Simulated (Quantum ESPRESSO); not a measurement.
# 2H-WSSe, 1 layer, stepped through biaxial strain, part 4 of 7

Wanted: a table for 2H-WSSe, 1 layer against biaxial strain, and what can be fitted to it.

Quantum ESPRESSO 7.5; plane-wave DFT, PBE, GBRV ultrasoft pseudopotentials.

So far. Step 2 (Relaxing cell and ions of the reference):  The last row is no step: it is a fresh SCF in the final cell with a new plane-wave basis, -0 meV from the row before. Step 3 (Relaxing the ions, -4 %): The relaxation lowers the energy by 16 meV an atom.

**6. Bands along a path, -4 %**

Bands along a path place the edges.

Input file m0.bands.in:

```
&control
  prefix = 'm0.bands'
  outdir = './out'
  pseudo_dir = './pseudo'
  calculation = 'bands'
  tefield = .true.
  dipfield = .true.
/
&system
  ibrav = 0
  nat = 3
  ntyp = 3
  ecutwfc = 40
  ecutrho = 200
  occupations = 'smearing'
  smearing = 'fd'
  degauss = 0.002
  edir = 3
  emaxpos = 0.97
  eopreg = 0.04
  eamp = 0.0
  nbnd = 19
/
&electrons
  conv_thr = 1e-07
  mixing_beta = 0.4
  electron_maxstep = 120
  mixing_mode = 'plain'
/
ATOMIC_SPECIES
  Se  78.9710  se_pbe_v1.uspp.F.UPF
  W   183.8400  w_pbe_v1.2.uspp.F.UPF
  S   32.0600  s_pbe_v1.4.uspp.F.UPF
CELL_PARAMETERS angstrom
  3.12089196000000 0.00000000000000 0.00000000000000
  -1.56044598048000 2.70277171968000 0.00000000000000
  0.00000000000000 0.00000000000000 18.60481280800000
ATOMIC_POSITIONS crystal
  Se  0.333333333300 0.666666666700 0.410239127200
  W   0.000000000000 0.000000000000 0.505135053900
  S   0.333333333300 0.666666666700 0.590447620500
K_POINTS crystal_b
4
  0.0000000000 0.0000000000 0.0000000000 12
  0.5000000000 0.0000000000 0.0000000000 12
  0.3333333333 0.3333333333 0.0000000000 12
  0.0000000000 0.0000000000 0.0000000000 1
```

Started as:

```sh
cp -r out/m0.scf.save out/m0.bands.save
cp out/m0.scf.xml out/m0.bands.xml
OMP_NUM_THREADS=1 mpirun -n 4 pw.x -nk 4 -in m0.bands.in > m0.bands.out
```

The log of the run:

```text
[banner, memory and clock lines left out]
Program PWSCF v.7.5 starts

          URL

     Presently no symmetry can be used with electric field

     Atomic positions and unit cell read from directory:
     ./out/m0.bands.save/

     G-vector sticks info

     bravais-lattice index     =            0
     lattice parameter (alat)  =       5.8976  a.u.
     unit-cell volume          =    1059.0343 (a.u.)^3
     number of atoms/cell      =            3
     number of atomic types    =            3
     number of electrons       =        26.00
     number of Kohn-Sham states=           19
     kinetic-energy cutoff     =      40.0000  Ry
     charge density cutoff     =     200.0000  Ry
     Exchange-correlation=  SLA  PW   PBX  PBC
                           (   1   4   3   4   0   0   0)

     celldm(1)=   5.897631  celldm(2)=   0.000000  celldm(3)=   0.000000
     celldm(4)=   0.000000  celldm(5)=   0.000000  celldm(6)=   0.000000

     crystal axes: (cart. coord. in units of alat)
               a(1) = (   1.000000   0.000000   0.000000 )
               a(2) = (  -0.500000   0.866025   0.000000 )
               a(3) = (   0.000000   0.000000   5.961377 )

     reciprocal axes: (cart. coord. in units 2 pi/alat)
               b(1) = (  1.000000  0.577350 -0.000000 )
               b(2) = (  0.000000  1.154701  0.000000 )
               b(3) = (  0.000000 -0.000000  0.167746 )

     PseudoPot. # 1 for Se read from file:
     ./pseudo/se_pbe_v1.uspp.F.UPF
     Pseudo is Ultrasoft + core correction, Zval =  6.0
     Generated by new atomic code, or converted to UPF format
     Using radial grid of  877 points,  6 beta functions with:
                l(1) =   0
                l(2) =   0
                l(3) =   1
                l(4) =   1
                l(5) =   2
                l(6) =   2
     Q(r) pseudized with  8 coefficients,  rinner =    1.300   1.300   1.300
                                                       1.300   1.300

     PseudoPot. # 2 for W  read from file:
     ./pseudo/w_pbe_v1.2.uspp.F.UPF
     Pseudo is Ultrasoft + core correction, Zval = 14.0
     Generated by new atomic code, or converted to UPF format
     Using radial grid of  923 points,  8 beta functions with:
                l(1) =   0
                l(2) =   0
                l(3) =   0
                l(4) =   1
                l(5) =   1
                l(6) =   2
                l(7) =   2
                l(8) =   3
     Q(r) pseudized with  6 coefficients,  rinner =    1.350   1.350   1.350
                                                       1.350   1.350   1.350
                                                       1.350

     PseudoPot. # 3 for S  read from file:
     ./pseudo/s_pbe_v1.4.uspp.F.UPF
     Pseudo is Ultrasoft + core correction, Zval =  6.0
     Generated by new atomic code, or converted to UPF format
     Using radial grid of  907 points,  6 beta functions with:
                l(1) =   0
                l(2) =   0
                l(3) =   1
                l(4) =   1
                l(5) =   2
                l(6) =   2
     Q(r) pseudized with  8 coefficients,  rinner =    1.300   1.300   1.300
                                                       1.300   1.300

     atomic species   valence    mass     pseudopotential
     Se                6.00    78.97100     Se( 1.00)
     W                14.00   183.84000     W ( 1.00)
     S                 6.00    32.06000     S ( 1.00)

     No symmetry found

   Cartesian axes

     site n.     atom                  positions (alat units)
         1        Se     tau(   1) = (  -0.0000000   0.5773503   2.4455900  )
         2        W      tau(   2) = (   0.0000000   0.0000000   3.0113004  )
         3        S      tau(   3) = (  -0.0000000   0.5773503   3.5198807  )

     number of k points=    37  Fermi-Dirac smearing, width (Ry)=  0.0020
                       cart. coord. in units 2pi/alat
        k(    1) = (   0.0000000   0.0000000   0.0000000), wk =   0.0540541
        k(    2) = (   0.0416667   0.0240563   0.0000000), wk =   0.0540541
        k(    3) = (   0.0833333   0.0481125   0.0000000), wk =   0.0540541
        k(    4) = (   0.1250000   0.0721688   0.0000000), wk =   0.0540541
        k(    5) = (   0.1666667   0.0962250   0.0000000), wk =   0.0540541
        k(    6) = (   0.2083333   0.1202813   0.0000000), wk =   0.0540541
        k(    7) = (   0.2500000   0.1443376   0.0000000), wk =   0.0540541
        k(    8) = (   0.2916667   0.1683938   0.0000000), wk =   0.0540541
        k(    9) = (   0.3333333   0.1924501   0.0000000), wk =   0.0540541
        k(   10) = (   0.3750000   0.2165064   0.0000000), wk =   0.0540541
        k(   11) = (   0.4166667   0.2405626   0.0000000), wk =   0.0540541
        k(   12) = (   0.4583333   0.2646189   0.0000000), wk =   0.0540541
        k(   13) = (   0.5000000   0.2886751   0.0000000), wk =   0.0540541
        k(   14) = (   0.4861111   0.3127314   0.0000000), wk =   0.0540541
        k(   15) = (   0.4722222   0.3367877   0.0000000), wk =   0.0540541
        k(   16) = (   0.4583333   0.3608439   0.0000000), wk =   0.0540541
        k(   17) = (   0.4444444   0.3849002   0.0000000), wk =   0.0540541
        k(   18) = (   0.4305556   0.4089564   0.0000000), wk =   0.0540541
        k(   19) = (   0.4166667   0.4330127   0.0000000), wk =   0.0540541
        k(   20) = (   0.4027778   0.4570690   0.0000000), wk =   0.0540541
        k(   21) = (   0.3888889   0.4811252   0.0000000), wk =   0.0540541
        k(   22) = (   0.3750000   0.5051815   0.0000000), wk =   0.0540541
        k(   23) = (   0.3611111   0.5292377   0.0000000), wk =   0.0540541
        k(   24) = (   0.3472222   0.5532940   0.0000000), wk =   0.0540541
        k(   25) = (   0.3333333   0.5773503   0.0000000), wk =   0.0540541
        k(   26) = (   0.3055556   0.5292377   0.0000000), wk =   0.0540541
        k(   27) = (   0.2777778   0.4811252   0.0000000), wk =   0.0540541
        k(   28) = (   0.2500000   0.4330127   0.0000000), wk =   0.0540541
        k(   29) = (   0.2222222   0.3849002   0.0000000), wk =   0.0540541
        k(   30) = (   0.1944444   0.3367877   0.0000000), wk =   0.0540541
        k(   31) = (   0.1666667   0.2886751   0.0000000), wk =   0.0540541
        k(   32) = (   0.1388889   0.2405626   0.0000000), wk =   0.0540541
        k(   33) = (   0.1111111   0.1924501   0.0000000), wk =   0.0540541
        k(   34) = (   0.0833333   0.1443376   0.0000000), wk =   0.0540541
        k(   35) = (   0.0555556   0.0962250   0.0000000), wk =   0.0540541
        k(   36) = (   0.0277778   0.0481125   0.0000000), wk =   0.0540541
[...]
k = 0.1667 0.0962 0.0000 (  4484 PWs)   bands (ev):

   -73.2709 -37.5796 -37.4236 -37.3451 -14.0512 -12.8232  -5.4250  -3.0112
    -2.4763  -1.5172  -0.8288  -0.6966  -0.0572   2.7279   3.5361   3.6064
     4.5558   5.4446   6.2140

          k = 0.2083 0.1203 0.0000 (  4496 PWs)   bands (ev):

   -73.2683 -37.5704 -37.4724 -37.3565 -13.7982 -12.6969  -5.1555  -3.4044
    -2.8284  -1.5683  -1.0852  -0.6869  -0.2213   2.5140   3.4068   3.7014
     4.7655   5.7506   6.5277

          k = 0.2500 0.1443 0.0000 (  4528 PWs)   bands (ev):

   -73.2655 -37.5609 -37.5245 -37.3689 -13.5076 -12.5538  -4.9232  -3.7691
    -3.2287  -1.7202  -1.3286  -0.5601  -0.4332   2.4724   3.3250   3.8695
     4.9461   6.1060   6.8935

          k = 0.2917 0.1684 0.0000 (  4526 PWs)   bands (ev):

   -73.2626 -37.5761 -37.5509 -37.3809 -13.1921 -12.4015  -4.8822  -3.9798
    -3.6425  -1.9038  -1.5298  -0.6270  -0.3954   2.5794   3.3138   4.0731
     5.0874   6.4889   7.2815

          k = 0.3333 0.1925 0.0000 (  4516 PWs)   bands (ev):

   -73.2600 -37.6233 -37.5417 -37.3922 -12.8691 -12.2495  -5.1273  -4.1232
    -3.8776  -2.0782  -1.6782  -0.7318  -0.2457   2.7896   3.3811   4.2727
     5.1886   6.8203   7.3836

          k = 0.3750 0.2165 0.0000 (  4530 PWs)   bands (ev):

   -73.2577 -37.6639 -37.5338 -37.4021 -12.5626 -12.1093  -5.4804  -4.4500
    -3.8292  -2.2247  -1.7777  -0.7134  -0.1338   3.0588   3.5125   4.4340
     5.2550   6.7909   7.4444

          k = 0.4167 0.2406 0.0000 (  4524 PWs)   bands (ev):

   -73.2560 -37.6947 -37.5277 -37.4094 -12.3044 -11.9929  -5.8075  -4.7170
    -3.8006  -2.3340  -1.8393  -0.6016  -0.0627   3.3431   3.6696   4.5381
     5.2945   6.4217   7.6414

          k = 0.4583 0.2646 0.0000 (  4526 PWs)   bands (ev):

   -73.2549 -37.7142 -37.5238 -37.4140 -12.1313 -11.9127  -6.0362  -4.8854
    -3.8008  -2.4012  -1.8728  -0.4783  -0.0256   3.5824   3.7977   4.5877
     5.3143   6.0667   7.8302

          k = 0.5000 0.2887 0.0000 (  4556 PWs)   bands (ev):

   -73.2545 -37.7211 -37.5227 -37.4158 -12.0711 -11.8828  -6.1186  -4.9428
    -3.8045  -2.4240  -1.8835  -0.4259  -0.0143   3.6830   3.8470   4.6003
     5.3201   5.9190   7.9380

          k = 0.4861 0.3127 0.0000 (  4542 PWs)   bands (ev):

   -73.2545 -37.7200 -37.5225 -37.4176 -12.0659 -11.8791  -6.1062  -4.9432
    -3.7989  -2.4469  -1.8758  -0.5168   0.0235   3.6607   3.8823   4.6248
     5.2529   5.9284   8.0075

          k = 0.4722 0.3368 0.0000 (  4542 PWs)   bands (ev):

   -73.2543 -37.7172 -37.5220 -37.4234 -12.0507 -11.8684  -6.0694  -4.9448
    -3.7824  -2.5085  -1.8579  -0.7339   0.0882   3.6155   3.9602   4.6957
     5.0786   5.9554   8.1618

          k = 0.4583 0.3608 0.0000 (  4538 PWs)   bands (ev):

   -73.2541 -37.7126 -37.5213 -37.4327 -12.0262 -11.8509  -6.0088  -4.9490
    -3.7565  -2.5938  -1.8394  -1.0225   0.1442   3.5628   4.0507   4.7979
     4.8602   5.9995   8.3558

          k = 0.4444 0.3849 0.0000 (  4538 PWs)   bands (ev):

   -73.2539 -37.7060 -37.5203 -37.4455 -11.9935 -11.8274  -5.9254  -4.9579
    -3.7234  -2.6878  -1.8275  -1.3563   0.1900   3.5039   4.1264   4.6090
     4.9642   6.0621   8.5718

          k = 0.4306 0.4090 0.0000 (  4552 PWs)   bands (ev):

   -73.2536 -37.6979 -37.5194 -37.4612 -11.9544 -11.7989  -5.8209  -4.9738
    -3.6866  -2.7779  -1.8271  -1.7144   0.2324   3.4369   4.1370   4.4286
     5.1482   6.1434   8.7662

          k = 0.4167 0.4330 0.0000 (  4550 PWs)   bands (ev):

   -73.2532 -37.6882 -37.5182 -37.4789 -11.9111 -11.7664  -5.6974  -4.9980
    -3.6516  -2.8544  -2.0837  -1.8346   0.2782   3.3595   4.0173   4.3785
     5.3596   6.2399   8.8740

          k = 0.4028 0.4571 0.0000 (  4560 PWs)   bands (ev):

   -73.2529 -37.6771 -37.5169 -37.4985 -11.8663 -11.7314  -5.5581  -5.0306
    -3.6269  -2.9118  -2.4363  -1.8574   0.3323   3.2715   3.8484   4.3910
     5.5862   6.3439   8.7833

          k = 0.3889 0.4811 0.0000 (  4556 PWs)   bands (ev):

   -73.2525 -37.6646 -37.5190 -37.5157 -11.8232 -11.6957  -5.4081  -5.0684
    -3.6288  -2.9515  -2.7447  -1.8906   0.3964   3.1765   3.6938   4.4150
     5.8137   6.4444   8.5242

          k = 0.3750 0.5052 0.0000 (  4568 PWs)   bands (ev):

   -73.2522 -37.6512 -37.5397 -37.5147 -11.7849 -11.6617  -5.2600  -5.1011
    -3.6860  -3.0247  -2.9191  -1.9310   0.4675   3.0822   3.5677   4.4434
     6.0257   6.5295   8.2399

          k = 0.3611 0.5292 0.0000 (  4564 PWs)   bands (ev):

   -73.2520 -37.6374 -37.5591 -37.5139 -11.7545 -11.6326  -5.1846  -5.0641
    -3.8123  -3.1312  -2.9346  -1.9725   0.5371   2.9998   3.4756   4.4733
     6.2028   6.5892   7.9978

          k = 0.3472 0.5533 0.0000 (  4542 PWs)   bands (ev):

   -73.2518 -37.6241 -37.5758 -37.5131 -11.7346 -11.6121  -5.1974  -4.9600
    -3.9501  -3.1729  -2.9270  -2.0059   0.5905   2.9425   3.4206   4.4981
     6.3209   6.6193   7.8376

          k = 0.3333 0.5774 0.0000 (  4524 PWs)   bands (ev):

   -73.2517 -37.6172 -37.5838 -37.5127 -11.7274 -11.6044  -5.2061  -4.9149
    -4.0101  -3.1811  -2.9216  -2.0195   0.6114   2.9221   3.4029   4.5083
     6.3610   6.6259   7.7838

          k = 0.3056 0.5292 0.0000 (  4556 PWs)   bands (ev):

   -73.2520 -37.6338 -37.5614 -37.5140 -11.7615 -11.6397  -5.1622  -5.0308
    -3.8133  -3.1651  -2.9544  -1.9522   0.5227   2.9800   3.4656   4.4652
     6.2406   6.6479   7.9434

          k = 0.2778 0.4811 0.0000 (  4546 PWs)   bands (ev):

   -73.2529 -37.6476 -37.5273 -37.5171 -11.8856 -11.7386  -5.1765  -4.9713
    -3.5255  -3.0805  -3.0173  -1.7645   0.3153   2.9926   3.6112   4.3968
     5.9754   6.8292   8.2683

          k = 0.2500 0.4330 0.0000 (  4542 PWs)   bands (ev):

   -73.2545 -37.6470 -37.5227 -37.4926 -12.1232 -11.8743  -5.1524  -4.6752
    -3.5099  -3.1046  -2.7001  -1.5160   0.1150   2.7990   3.7497   4.3237
     5.6897   7.1955   8.3839

          k = 0.2222 0.3849 0.0000 (  4532 PWs)   bands (ev):

   -73.2567 -37.6306 -37.5304 -37.4589 -12.4498 -12.0369  -4.9850  -4.2578
    -3.6787  -3.1174  -2.2287  -1.2626   0.0016   2.5037   3.8143   4.1024
     5.4728   7.6312   7.7969

          k = 0.1944 0.3368 0.0000 (  4542 PWs)   bands (ev):

   -73.2595 -37.5992 -37.5402 -37.4280 -12.8238 -12.2179  -4.7325  -3.9301
    -3.7419  -3.0441  -1.7529  -1.0463  -0.0355   2.2712   3.7154   3.8242
     5.3198   7.1283   7.8612

          k = 0.1667 0.2887 0.0000 (  4518 PWs)   bands (ev):

   -73.2627 -37.5557 -37.5506 -37.4002 -13.2081 -12.4047  -4.6320  -3.9901
    -3.2603  -2.8009  -1.3296  -0.8905  -0.0610   2.2085   3.4356   3.6928
     5.1721   6.5678   7.3207

          k = 0.1389 0.2406 0.0000 (  4500 PWs)   bands (ev):

   -73.2661 -37.5626 -37.5034 -37.3762 -13.5738 -12.5847  -4.8980  -3.6612
    -2.9186  -2.3052  -1.0861  -0.7472  -0.0790   2.3229   3.3021   3.5756
     4.9787   6.0734   6.8304

          k = 0.1111 0.1925 0.0000 (  4492 PWs)   bands (ev):

   -73.2693 -37.5740 -37.4492 -37.3564 -13.8990 -12.7467  -5.2437  -3.2220
    -2.6177  -1.7740  -1.0646  -0.5837  -0.0347   2.5640   3.3762   3.5114
     4.7310   5.6527   6.4108

          k = 0.0833 0.1443 0.0000 (  4482 PWs)   bands (ev):

   -73.2722 -37.5839 -37.3986 -37.3410 -14.1677 -12.8818  -5.5583  -2.7948
    -2.3064  -1.5598  -0.8855  -0.4825   0.0355   2.9270   3.5271   3.5803
     4.4573   5.3134   6.0740

          k = 0.0556 0.0962 0.0000 (  4476 PWs)   bands (ev):

   -73.2745 -37.5918 -37.3574 -37.3301 -14.3680 -12.9831  -5.8035  -2.4386
    -2.0228  -1.6381  -0.5452  -0.3964   0.0632   3.3794   3.6486   3.7649
     4.2152   5.0593   5.8285

          k = 0.0278 0.0481 0.0000 (  4467 PWs)   bands (ev):

   -73.2759 -37.5968 -37.3305 -37.3235 -14.4914 -13.0458  -5.9585  -2.1996
    -1.8284  -1.7274  -0.3181  -0.2992   0.0476   3.7170   3.8186   3.9096
     4.1019   4.8848   5.6786

          k = 0.0000 0.0000 0.0000 (  4493 PWs)   bands (ev):

   -73.2764 -37.5987 -37.3215 -37.3215 -14.5332 -13.0670  -6.0114  -2.1151
    -1.7608  -1.7608  -0.2455  -0.2455   0.0287   3.8036   3.8036   4.0991
     4.0991   4.8067   5.6277

     XML data file, pseudopotentials, collected wavefunctions

                                        0.00s GPU  (     672 calls)
[key lines of the parts left out:]
Dipole field         -0.0008 Ry au,
```

The job ended after 21 s (4 MPI ranks of Arm Neoverse V1, shared host; peak memory 0.31 GiB; 84 s of CPU time).

Numbers from this step:

```
valence top, on the run's zero : 0.6114 eV
```

Band numbers count within the set of bands kept for display. Electronic bands along the path, in eV, zero at the highest filled level of the SCF mesh; v1 is the highest filled band, c1 the lowest empty one:

```tsv
point	v4	v3	v2	v1	c1	c2	c3	c4
Γ	-2.37	-0.86	-0.86	-0.58	3.19	3.19	3.49	3.49
halfway	-2.33	-1.94	-1.17	-1.04	1.86	2.71	3.26	4.33
M	-3.04	-2.49	-1.04	-0.63	3.07	3.24	3.99	4.71
halfway	-3.47	-2.70	-2.45	-0.33	2.75	3.41	3.77	4.75
K	-3.79	-3.53	-2.63	0.00	2.31	2.79	3.90	5.75
halfway	-3.41	-1.94	-1.50	-0.67	1.60	2.82	3.08	4.56
Γ	-2.37	-0.86	-0.86	-0.58	3.19	3.19	3.49	3.49
```

Along this path the valence top lies at K and the conduction bottom between K and Γ.

(Part 4 of 7 ends here.)

[Logs are printed without paths, hosts, clocks, repeated set-up lines and the standing remarks that a program may print on its own settings, such as how far it seeks lower states.]

[Hosts, paths, dates, database ids (printed as entryN), source tags and the programs' standing remarks are cut or masked in the printed files.]

[Maps of the electrostatic potential energy from the unnamed code leave out the sawtooth potential of an applied field or a dipole correction, so their vacuum need not be flat; planar profiles and work functions include it.]
